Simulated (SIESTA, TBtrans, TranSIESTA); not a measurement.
# Green-function transport: K chain with one bond drawn out by 0.3 Å, first of a series, part 2 of 2

How does the conductance change along a series of junctions, the first being K chain with one bond drawn out by 0.3 Å? The current runs along the third cell vector; the first and last atoms are layers of the leads.

SIESTA 5.4.2, TranSIESTA 5.4.2 and TBtrans 5.4.2; LDA, numerical atomic orbitals (DZP), PseudoDojo norm-conserving files converted to PSML; Green functions with half-infinite leads (the session's first sound run).

So far, transmission at the Fermi level: step 4 (transmission at zero bias, case stretch 0.3 Å) 0.993; step 6 (bias 0.5 V) 0.978.

## 10. Transmission and current under bias, case stretch 0.7 Å, bias 0.5 V

This step: LDA, numerical atomic orbitals (DZP), PseudoDojo norm-conserving files converted to PSML; open system by non-equilibrium Green functions (TBtrans 5.4.2).

TBT.fdf reads:

```
TS.Voltage 0.5 eV
%block TBT.k
  1 0 0 0.0
  0 1 0 0.0
  0 0 1 0.0
%endblock TBT.k
%block TBT.Contour.line
  from -2.0125 eV to 2.0125 eV
  delta 0.025 eV
  method mid-rule
%endblock TBT.Contour.line
TBT.T.Bulk true
TBT.DOS.Gf true
TBT.T.Eig 3
TBT.Elecs.Eta 0.0001 eV
TBT.DOS.A true
TBT.Current.Orb true
%include DEV.fdf
```

The run is started by

```bash
> OMP_NUM_THREADS=1 mpirun -n 4 tbtrans TBT.fdf > s1.tbt0.5.out
```

Run time: 0.63 s. Hardware: 4 MPI ranks of Arm Neoverse V2, shared host; peak memory 0.2 GiB.

The current is 36.3 μA for both spins, so I/V is 0.938 G0. TBtrans prints one spin, half of that. By hand: Landauer's sum over the window from -0.25 to 0.25 eV: T at five even points is 0.869, 0.910, 0.945, 0.972, 0.982, Simpson's rule gives a mean of 0.939, and I ≈ 77.48 µS × 0.939 × 0.5 V = 36.4 μA, with sharp Fermi edges.

## 11. Transmission at zero bias, case stretch 1.2 Å

Changed here: stretch 1.2 Å. The self-consistent run for this step, of the same form as before, is left out; it ended after 18 cycles with 7.2e-5 electron out of balance.

Changes to TBT.fdf since step 10:

```diff
@@ -1,2 +1,2 @@
-TS.Voltage 0.5 eV
+TS.Voltage 0 eV
 %block TBT.k
```

The run is started by

```bash
> OMP_NUM_THREADS=1 mpirun -n 4 tbtrans TBT.fdf > s2.tbt0.out
```

The job ended after 0.63 s (4 MPI ranks; peak memory 0.2 GiB).

The conductance is 0.866 G0, 13 % under that of the case stretch 0.3 Å. At the Fermi level one eigenchannel carries it, with T = 0.87.

## 12. Self-consistent junction under bias, case stretch 1.2 Å, bias 0.5 V

This step: LDA, numerical atomic orbitals (DZP), PseudoDojo norm-conserving files converted to PSML; open system by non-equilibrium Green functions (TranSIESTA 5.4.2).

DEV.fdf reads:

```
SystemLabel DEV
NumberOfAtoms 8
NumberOfSpecies 1
%block ChemicalSpeciesLabel
  1 19 K
%endblock ChemicalSpeciesLabel
LatticeConstant 1.0 Ang
%block LatticeVectors
  9.000000 0.000000 0.000000
  0.000000 9.000000 0.000000
  0.000000 0.000000 34.000000
%endblock LatticeVectors
AtomicCoordinatesFormat Ang
%block AtomicCoordinatesAndAtomicSpecies
  4.500000 4.500000 2.050000 1
  4.500000 4.500000 6.150000 1
  4.500000 4.500000 10.250000 1
  4.500000 4.500000 14.350000 1
  4.500000 4.500000 19.650000 1
  4.500000 4.500000 23.750000 1
  4.500000 4.500000 27.850000 1
  4.500000 4.500000 31.950000 1
%endblock AtomicCoordinatesAndAtomicSpecies
XC.Functional LDA
XC.Authors PW92
PAO.BasisSize DZP
PAO.EnergyShift 0.01 Ry
PAO.SplitNorm 0.15
Mesh.Cutoff 300 Ry
ElectronicTemperature 300 K
Spin non-polarized
MaxSCFIterations 120
SCF.MustConverge true
SCF.DM.Tolerance 0.002
SCF.H.Tolerance 0.03 eV
TS.SCF.DM.Tolerance 0.0001
TS.SCF.H.Tolerance 3.675e-04 Ry
SCF.Mixer.Method Pulay
SCF.Mixer.Weight 0.1
SCF.Mixer.History 4
WriteMullikenPop 1
%block kgrid.MonkhorstPack
  1 0 0 0.0
  0 1 0 0.0
  0 0 5 0.0
%endblock kgrid.MonkhorstPack
%block TS.Elecs
  Left
  Right
%endblock TS.Elecs
%block TS.Elec.Left
  HS ELEC.TSHS
  DM-init bulk
  chemical-potential Left
  semi-inf-direction -A3
  electrode-position 1
  bulk true
  Eta 0.0001 eV
  Out-of-core true
  tbt.Out-of-core false
%endblock TS.Elec.Left
%block TS.Elec.Right
  HS ELEC.TSHS
  DM-init bulk
  chemical-potential Right
  semi-inf-direction +A3
  electrode-position end -1
  bulk true
  Eta 0.0001 eV
  Out-of-core true
  tbt.Out-of-core false
%endblock TS.Elec.Right
%block TS.ChemPots
  Left
  Right
%endblock TS.ChemPots
%block TS.ChemPot.Left
  mu V/2
  contour.eq
    begin
      C-Left
      T-Left
    end
%endblock TS.ChemPot.Left
%block TS.Contour.C-Left
  part circle
  from -60.0 eV + V/2 to -10 kT + V/2
  points 40
  method g-legendre
%endblock TS.Contour.C-Left
%block TS.Contour.T-Left
  part tail
  from prev to inf
  points 10
  method g-fermi
%endblock TS.Contour.T-Left
%block TS.ChemPot.Right
  mu -V/2
  contour.eq
    begin
      C-Right
      T-Right
    end
%endblock TS.ChemPot.Right
%block TS.Contour.C-Right
  part circle
  from -60.0 eV - V/2 to -10 kT - V/2
  points 40
  method g-legendre
%endblock TS.Contour.C-Right
%block TS.Contour.T-Right
  part tail
  from prev to inf
  points 10
  method g-fermi
%endblock TS.Contour.T-Right
TS.Elecs.Neglect.Principal true
TS.Contours.Eq.Pole 2.5 eV
%block TS.Contours.nEq
  neq
%endblock TS.Contours.nEq
%block TS.Contour.nEq.neq
  part line
  from -|V|/2 - 5 kT to |V|/2 + 5 kT
  delta 0.02 eV
  method mid-rule
%endblock TS.Contour.nEq.neq
SaveElectrostaticPotential true
DM.UseSaveDM true
SolutionMethod transiesta
TS.Voltage 0.5 eV
TS.SCF.dQ.Converge false
TS.Contours.nEq.Eta 0.005 eV
```

The run is started by

```bash
> OMP_NUM_THREADS=1 mpirun -n 4 siesta DEV.fdf > s2.scf0.5.out
```

Elapsed: 7.3 s, on 4 MPI ranks; peak memory 1.1 GiB.

The open region is not held to a fixed charge; it ends 0.014 electron under neutrality, which is small. Over a third of the bias falls in the electrode layers or within 2 Å of them; a longer scattering region was not tried.

## 13. Transmission and current under bias, case stretch 1.2 Å, bias 0.5 V

This step: LDA, numerical atomic orbitals (DZP), PseudoDojo norm-conserving files converted to PSML; open system by non-equilibrium Green functions (TBtrans 5.4.2).

Changes to TBT.fdf since step 11:

```diff
@@ -1,2 +1,2 @@
-TS.Voltage 0 eV
+TS.Voltage 0.5 eV
 %block TBT.k
```

The run is started by

```bash
> OMP_NUM_THREADS=1 mpirun -n 4 tbtrans TBT.fdf > s2.tbt0.5.out
```

It took 0.64 s on 4 MPI ranks; peak memory 0.2 GiB.

The current is 32.2 μA for both spins, so I/V is 0.830 G0. TBtrans prints one spin, half of that. By hand: Landauer's sum over the window from -0.25 to 0.25 eV: T at five even points is 0.711, 0.779, 0.842, 0.890, 0.910, Simpson's rule gives a mean of 0.832, and I ≈ 77.48 µS × 0.832 × 0.5 V = 32.2 μA, with sharp Fermi edges.

## 14. T(E) at 0 V, box 9 × 9 × 34.6 Å, case stretch 1.8 Å

Changed here: stretch 1.8 Å. The self-consistent run for this step, of the same form as before, is left out; it ended after 19 cycles with 7.9e-4 electron out of balance.

Changes to TBT.fdf since step 13:

```diff
@@ -1,2 +1,2 @@
-TS.Voltage 0.5 eV
+TS.Voltage 0 eV
 %block TBT.k
```

The run is started by

```bash
> OMP_NUM_THREADS=1 mpirun -n 4 tbtrans TBT.fdf > s3.tbt0.out
```

It took 0.63 s on 4 MPI ranks; peak memory 0.21 GiB.

The conductance is 0.687 G0, 31 % under that of the case stretch 0.3 Å. At the Fermi level one eigenchannel carries it, with T = 0.69.

## 15. Self-consistent junction under bias, box 9 × 9 × 34.6 Å, case stretch 1.8 Å, bias 0.5 V

This step: LDA, numerical atomic orbitals (DZP), PseudoDojo norm-conserving files converted to PSML; open system by non-equilibrium Green functions (TranSIESTA 5.4.2).

Changes to DEV.fdf since step 12:

```diff
@@ -10,3 +10,3 @@
   0.000000 9.000000 0.000000
-  0.000000 0.000000 34.000000
+  0.000000 0.000000 34.600000
 %endblock LatticeVectors
@@ -18,6 +18,6 @@
   4.500000 4.500000 14.350000 1
-  4.500000 4.500000 19.650000 1
-  4.500000 4.500000 23.750000 1
-  4.500000 4.500000 27.850000 1
-  4.500000 4.500000 31.950000 1
+  4.500000 4.500000 20.250000 1
+  4.500000 4.500000 24.350000 1
+  4.500000 4.500000 28.450000 1
+  4.500000 4.500000 32.550000 1
 %endblock AtomicCoordinatesAndAtomicSpecies
```

The run is started by

```bash
> OMP_NUM_THREADS=1 mpirun -n 4 siesta DEV.fdf > s3.scf0.5.out
```

Elapsed: 6.3 s, on 4 MPI ranks; peak memory 1.1 GiB.

The open region is not held to a fixed charge; it ends 0.0091 electron under neutrality, which is small. Over a third of the bias falls in the electrode layers or within 2 Å of them; a longer scattering region was not tried.

## 16. Transmission and current under bias, box 9 × 9 × 34.6 Å, case stretch 1.8 Å, bias 0.5 V

This step: LDA, numerical atomic orbitals (DZP), PseudoDojo norm-conserving files converted to PSML; open system by non-equilibrium Green functions (TBtrans 5.4.2).

Changes to TBT.fdf since step 14:

```diff
@@ -1,2 +1,2 @@
-TS.Voltage 0 eV
+TS.Voltage 0.5 eV
 %block TBT.k
```

The run is started by

```bash
> OMP_NUM_THREADS=1 mpirun -n 4 tbtrans TBT.fdf > s3.tbt0.5.out
```

Run time: 0.63 s. Hardware: 4 MPI ranks; peak memory 0.21 GiB.

The current is 24.3 μA for both spins, so I/V is 0.626 G0. TBtrans prints one spin, half of that. By hand: Landauer's sum over the window from -0.25 to 0.25 eV: T at five even points is 0.489, 0.555, 0.635, 0.701, 0.738, Simpson's rule gives a mean of 0.627, and I ≈ 77.48 µS × 0.627 × 0.5 V = 24.3 μA, with sharp Fermi edges.

## 17. T(E) at 0 V, box 9 × 9 × 35.3 Å, case stretch 2.5 Å

Changed here: stretch 2.5 Å. The self-consistent run for this step, of the same form as before, is left out; it ended after 18 cycles with 0.0024 electron out of balance.

Changes to TBT.fdf since step 16:

```diff
@@ -1,2 +1,2 @@
-TS.Voltage 0.5 eV
+TS.Voltage 0 eV
 %block TBT.k
```

The run is started by

```bash
> OMP_NUM_THREADS=1 mpirun -n 4 tbtrans TBT.fdf > s4.tbt0.out
```

Wall time 0.63 s (4 MPI ranks); peak memory 0.21 GiB.

The conductance is 0.423 G0, 0.43 times that of the case stretch 0.3 Å. At the Fermi level one eigenchannel carries it, with T = 0.43.

## 18. The open system under bias, box 9 × 9 × 35.3 Å, case stretch 2.5 Å, bias 0.5 V

This step: LDA, numerical atomic orbitals (DZP), PseudoDojo norm-conserving files converted to PSML; open system by non-equilibrium Green functions (TranSIESTA 5.4.2).

Changes to DEV.fdf since step 15:

```diff
@@ -10,3 +10,3 @@
   0.000000 9.000000 0.000000
-  0.000000 0.000000 34.600000
+  0.000000 0.000000 35.300000
 %endblock LatticeVectors
@@ -18,6 +18,6 @@
   4.500000 4.500000 14.350000 1
-  4.500000 4.500000 20.250000 1
-  4.500000 4.500000 24.350000 1
-  4.500000 4.500000 28.450000 1
-  4.500000 4.500000 32.550000 1
+  4.500000 4.500000 20.950000 1
+  4.500000 4.500000 25.050000 1
+  4.500000 4.500000 29.150000 1
+  4.500000 4.500000 33.250000 1
 %endblock AtomicCoordinatesAndAtomicSpecies
```

The run is started by

```bash
> OMP_NUM_THREADS=1 mpirun -n 4 siesta DEV.fdf > s4.scf0.5.out
```

Run time: 8.4 s. Hardware: 4 MPI ranks; peak memory 1.1 GiB.

The open region is not held to a fixed charge; it ends 0.007 electron under neutrality, which is small. Over a third of the bias falls in the electrode layers or within 2 Å of them; a longer scattering region was not tried.

## 19. Transmission and current under bias, box 9 × 9 × 35.3 Å, case stretch 2.5 Å, bias 0.5 V

This step: LDA, numerical atomic orbitals (DZP), PseudoDojo norm-conserving files converted to PSML; open system by non-equilibrium Green functions (TBtrans 5.4.2).

Changes to TBT.fdf since step 17:

```diff
@@ -1,2 +1,2 @@
-TS.Voltage 0 eV
+TS.Voltage 0.5 eV
 %block TBT.k
```

The run is started by

```bash
> OMP_NUM_THREADS=1 mpirun -n 4 tbtrans TBT.fdf > s4.tbt0.5.out
```

The job ended after 0.63 s (4 MPI ranks; peak memory 0.22 GiB).

The current is 14.0 μA for both spins, so I/V is 0.361 G0. TBtrans prints one spin, half of that. By hand: Landauer's sum over the window from -0.25 to 0.25 eV: T at five even points is 0.254, 0.301, 0.364, 0.421, 0.458, Simpson's rule gives a mean of 0.361, and I ≈ 77.48 µS × 0.361 × 0.5 V = 14.0 μA, with sharp Fermi edges.

## 20. Transmission at zero bias, box 9 × 9 × 36 Å, case stretch 3.2 Å

Changed here: stretch 3.2 Å. The self-consistent run for this step, of the same form as before, is left out; it ended after 20 cycles with 0.0029 electron out of balance.

Changes to TBT.fdf since step 19:

```diff
@@ -1,2 +1,2 @@
-TS.Voltage 0.5 eV
+TS.Voltage 0 eV
 %block TBT.k
```

The run is started by

```bash
> OMP_NUM_THREADS=1 mpirun -n 4 tbtrans TBT.fdf > s5.tbt0.out
```

It took 0.63 s on 4 MPI ranks; peak memory 0.22 GiB.

The conductance is 0.182 G0, 0.18 times that of the case stretch 0.3 Å. At the Fermi level one eigenchannel carries it, with T = 0.18. The thermopower is negative, since T(E) rises through the Fermi level.

## 21. Comparing the runs

The runs compared:

```
         case  conductance (G₀)  thermopower (μV/K)
stretch 0.3 Å            0.9931            -0.07709
stretch 0.7 Å            0.9583             -0.4127
stretch 1.2 Å            0.8659              -1.195
stretch 1.8 Å            0.6870              -2.477
stretch 2.5 Å            0.4230              -3.925
stretch 3.2 Å            0.1824              -5.127
```

The runs together. Table of transmission by energy, zero at the Fermi level:

```csv
energy (eV),stretch 0.3 Å,stretch 0.7 Å,stretch 1.2 Å,stretch 1.8 Å,stretch 2.5 Å,stretch 3.2 Å
-2.000,0,0,0,0,0,0
-1.800,0,0,0,0,0,0
-1.600,0,0,0,0,0,0
-1.400,0,0,0,0,0,0
-1.200,0,0,0,0,0,0
-1.000,0,0,0,0,0,0
-0.800,0,0,0,0,0,0
-0.600,0.854,0.483,0.204,0.0753,0.0243,0.00693
-0.400,0.976,0.868,0.644,0.371,0.157,0.0507
-0.200,0.990,0.939,0.814,0.599,0.333,0.131
0.000,0.993,0.959,0.867,0.689,0.425,0.184
0.200,0.994,0.965,0.882,0.711,0.442,0.191
0.400,0.995,0.969,0.892,0.724,0.448,0.191
0.600,0.996,0.975,0.908,0.753,0.477,0.206
0.800,0.998,0.983,0.933,0.805,0.540,0.244
1.000,0.999,0.991,0.962,0.872,0.637,0.313
1.200,1.000,0.998,0.988,0.942,0.763,0.421
1.375,1.000,0.999,1.000,0.991,0.891,0.566
1.400,0.999,0.999,0.999,0.996,0.911,0.594
1.450,0.999,0.995,0.995,1.000,0.949,0.657
1.600,0.981,0.919,0.845,0.833,0.940,0.960
1.650,2.42,1.35,0.730,0.462,0.430,0.764
1.800,1.93,1.65,1.20,0.711,0.303,0.0896
1.950,1.96,1.79,1.60,0.916,0.398,0.112
2.000,1.97,1.81,1.46,0.943,0.406,0.111
```

## 22. The open system under bias, box 9 × 9 × 36 Å, case stretch 3.2 Å, bias 0.5 V

This step: LDA, numerical atomic orbitals (DZP), PseudoDojo norm-conserving files converted to PSML; open system by non-equilibrium Green functions (TranSIESTA 5.4.2).

Changes to DEV.fdf since step 18:

```diff
@@ -10,3 +10,3 @@
   0.000000 9.000000 0.000000
-  0.000000 0.000000 35.300000
+  0.000000 0.000000 36.000000
 %endblock LatticeVectors
@@ -18,6 +18,6 @@
   4.500000 4.500000 14.350000 1
-  4.500000 4.500000 20.950000 1
-  4.500000 4.500000 25.050000 1
-  4.500000 4.500000 29.150000 1
-  4.500000 4.500000 33.250000 1
+  4.500000 4.500000 21.650000 1
+  4.500000 4.500000 25.750000 1
+  4.500000 4.500000 29.850000 1
+  4.500000 4.500000 33.950000 1
 %endblock AtomicCoordinatesAndAtomicSpecies
```

The run is started by

```bash
> OMP_NUM_THREADS=1 mpirun -n 4 siesta DEV.fdf > s5.scf0.5.out
```

It took 7.8 s on 4 MPI ranks; peak memory 1.2 GiB.

The open region is not held to a fixed charge; it ends 0.0048 electron under neutrality, which is small.

## 23. Transmission and current under bias, box 9 × 9 × 36 Å, case stretch 3.2 Å, bias 0.5 V

This step: LDA, numerical atomic orbitals (DZP), PseudoDojo norm-conserving files converted to PSML; open system by non-equilibrium Green functions (TBtrans 5.4.2).

Changes to TBT.fdf since step 20:

```diff
@@ -1,2 +1,2 @@
-TS.Voltage 0 eV
+TS.Voltage 0.5 eV
 %block TBT.k
```

The run is started by

```bash
> OMP_NUM_THREADS=1 mpirun -n 4 tbtrans TBT.fdf > s5.tbt0.5.out
```

Elapsed: 0.63 s, on 4 MPI ranks; peak memory 0.22 GiB.

The current is 5.63 μA for both spins, so I/V is 0.145 G0. TBtrans prints one spin, half of that. By hand: Landauer's sum over the window from -0.25 to 0.25 eV: T at five even points is 0.0854, 0.115, 0.148, 0.177, 0.195, Simpson's rule gives a mean of 0.146, and I ≈ 77.48 µS × 0.146 × 0.5 V = 5.64 μA, with sharp Fermi edges.

## 24. Trend over the series

This step: conductance over a series of junctions (SIESTA post-processed).

The members are gathered to read the trend.

Table of conductance by stretch:

| stretch (Å) | conductance (G0 = 2e²/h, a cell) |
| --- | --- |
| 0.30 | 0.993 |
| 0.70 | 0.958 |
| 1.20 | 0.866 |
| 1.80 | 0.687 |
| 2.50 | 0.423 |
| 3.20 | 0.182 |

Thermopower against stretch:

```csv
stretch (Å),thermopower (μV/K)
0.30,-0.0771
0.70,-0.413
1.20,-1.19
1.80,-2.48
2.50,-3.93
3.20,-5.13
```

## 25. Results

| Item | Value |
| --- | --- |
| conductance, stretch 0.3 Å | 0.993 G₀ |
| conductance, stretch 3.2 Å | 0.182 G₀ |

What this shows: The conductance goes from 0.993 to 0.182 G0 as the stretch goes from 0.3 to 3.2 Å, falling at every step. In the case stretch 0.3 Å the junction passes 99 % of what the lead's channels allow, close to ballistic. The geometry stands as built, unrelaxed. The leads are evenly spaced chains of single atoms, an idealisation: real ones can dimerise or buckle, and some carry moments. Of the session's 31 records, 9 are not shown: repeated electrode runs and relaxations, cycles of the same form as earlier ones, some side tests of settings, or summaries that rest on unsound runs.

[Logs are printed without paths, hosts, clocks, repeated set-up lines and the standing remarks that a program may print on its own settings, such as how far it seeks lower states.]

[Hosts, paths, dates, database ids (printed as entryN), source tags and the programs' standing remarks are cut or masked in the printed files.]
